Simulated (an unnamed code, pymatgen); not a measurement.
## LiCdCl2F: how the pattern answers F on site 3 exchanged with Cl on site 2

Space group Cmmm (no. 65), a = 7.4253 Å, b = 7.4273 Å, c = 4.2990 Å.

```
site  atom    x    y    z
  2b    Cd  1/2    0    0
  4e    Cl  1/4  1/4    0
  2c     F  1/2    0  1/2
  2d    Li    0    0  1/2
```

A made-up structure: cell and coordinates come from a PBE relaxation of a made-up starting structure.

Calculated pattern (pymatgen): kinematic powder X-ray diffraction, neutral independent atoms without anomalous dispersion, Lorentz-polarisation factor of an unpolarised beam without monochromator, isotropic B of 0.36 Å² (Cd), 0.65 Å² (Cl), 0.58 Å² (F) and 0.67 Å² (Li).

Radiation: Cu Kα (mean) X-rays, λ = 1.54184 Å; lines of intensity 0.1 or more. Sites are counted in the order of the table. The series: F on site 3 exchanged with Cl on site 2. At x = 0.5 the mixed sites hold 0.75 Cl, 0.25 F (multiplicity 4); 0.5 F, 0.5 Cl (multiplicity 2), and the other members scale with x.

The cell is held, so positions stay and only intensities move (strongest line of each pattern = 100).

| 2θ (°) | hkl | x = 0 | 0.02 | 0.05 | 0.5 |
| --- | --- | --- | --- | --- | --- |
| 16.88 | 110 | 100.0 | 100.0 | 100.0 | 100.0 |
| 20.66 | 001 | 50.0 | 49.3 | 48.3 | 35.1 |
| 23.96 | 020 | 5.5 | 5.6 | 5.7 | 7.6 |
| 23.97 | 200 | 5.5 | 5.6 | 5.7 | 7.6 |
| 26.80 | 111 | 38.2 | 37.7 | 37.1 | 28.2 |
| 31.84 | 021 | 0.4 | 0.4 | 0.4 | 0.3 |
| 31.85 | 201 | 0.4 | 0.4 | 0.4 | 0.3 |
| 34.15 | 220 | 44.7 | 44.5 | 44.1 | 39.2 |
| 38.32 | 130 | 12.1 | 12.1 | 12.1 | 11.9 |
| 38.33 | 310 | 12.1 | 12.1 | 12.1 | 11.9 |
| 40.25 | 221 | 31.9 | 31.4 | 30.8 | 22.9 |
| 42.03 | 002 | 11.8 | 11.7 | 11.6 | 10.3 |
| 43.93 | 131 | 9.9 | 9.8 | 9.7 | 7.5 |
| 43.94 | 311 | 9.9 | 9.8 | 9.7 | 7.5 |
| 45.60 | 112 | 14.1 | 14.1 | 14.1 | 13.9 |
| 48.96 | 022 | 1.8 | 1.8 | 1.8 | 2.3 |
| 48.97 | 202 | 1.8 | 1.8 | 1.8 | 2.3 |
| 49.06 | 040 | 7.1 | 7.0 | 7.0 | 6.2 |
| 49.08 | 400 | 7.1 | 7.0 | 7.0 | 6.2 |
| 52.26 | 330 | 4.5 | 4.5 | 4.5 | 4.4 |
| 53.78 | 041 | 6.3 | 6.2 | 6.1 | 4.5 |
| 53.79 | 401 | 6.3 | 6.2 | 6.1 | 4.5 |
| 55.23 | 222 | 18.9 | 18.8 | 18.7 | 16.6 |
| 55.32 | 240 | 1.2 | 1.2 | 1.3 | 1.6 |
| 55.33 | 420 | 1.2 | 1.2 | 1.3 | 1.6 |
| 56.79 | 331 | 4.5 | 4.5 | 4.4 | 3.4 |
| 58.18 | 132 | 6.3 | 6.3 | 6.3 | 6.2 |
| 58.19 | 312 | 6.3 | 6.3 | 6.3 | 6.2 |
| 59.69 | 241 | 0.3 | 0.3 | 0.3 | 0.3 |
| 59.70 | 421 | 0.3 | 0.3 | 0.3 | 0.3 |
| 63.91 | 150 | 2.3 | 2.3 | 2.3 | 2.2 |
| 63.93 | 510 | 2.3 | 2.3 | 2.3 | 2.2 |
| 65.09 | 003 | 1.7 | 1.6 | 1.6 | 1.2 |
| 66.55 | 042 | 5.0 | 5.0 | 4.9 | 4.4 |
| 66.56 | 402 | 5.0 | 5.0 | 4.9 | 4.4 |
| 67.79 | 113 | 2.6 | 2.6 | 2.5 | 1.9 |
| 67.95 | 151 | 2.6 | 2.5 | 2.5 | 1.9 |
| 67.97 | 511 | 2.6 | 2.5 | 2.5 | 1.9 |
| 69.22 | 332 | 3.5 | 3.5 | 3.5 | 3.5 |

Among lines that reach an intensity of 2 and stay in both lists, at x = 0.5 020 rises most in proportion (5.5 to 7.6) and 001 falls most (50.0 to 35.1). Each list is scaled to its own strongest line, so a change of that line moves all others; ratios of lines are what counts.

The contrast between F and Cl is 8 electrons for X-rays and 3.92 fm for neutrons (5.654 and 9.577 fm).

Q: Read x from I(020) = 7.21, I(001) = 37.74.

The ratio I(020)/I(001) runs 0.110 at 0, 0.114 at 0.02, 0.119 at 0.05, 0.217 at 0.5. The sample's 0.191 interpolates to 0.404 on a logarithmic scale of the ratio; the value used was 0.4.

Measured cost of this study's runs, whether or not they are used above (LiCdCl2F), all on 4 threads of Intel Xeon Platinum 8488C (Sapphire Rapids), shared host:

| program | run | level | atoms | k-mesh | cutoff | runs | wall time |
| --- | --- | --- | --- | --- | --- | --- | --- |
| pymatgen | X-ray powder pattern | – | – | – | – | 4 | 1.3 to 1.7 s each |
| unnamed code | cell relaxation | PBE | 5 | 6×6×6 | 420 eV | 1 | 27 s |

[Logs are printed without paths, hosts, clocks, repeated set-up lines and the standing remarks that a program may print on its own settings, such as how far it seeks lower states.]

[A formula made up here can match a known compound.]
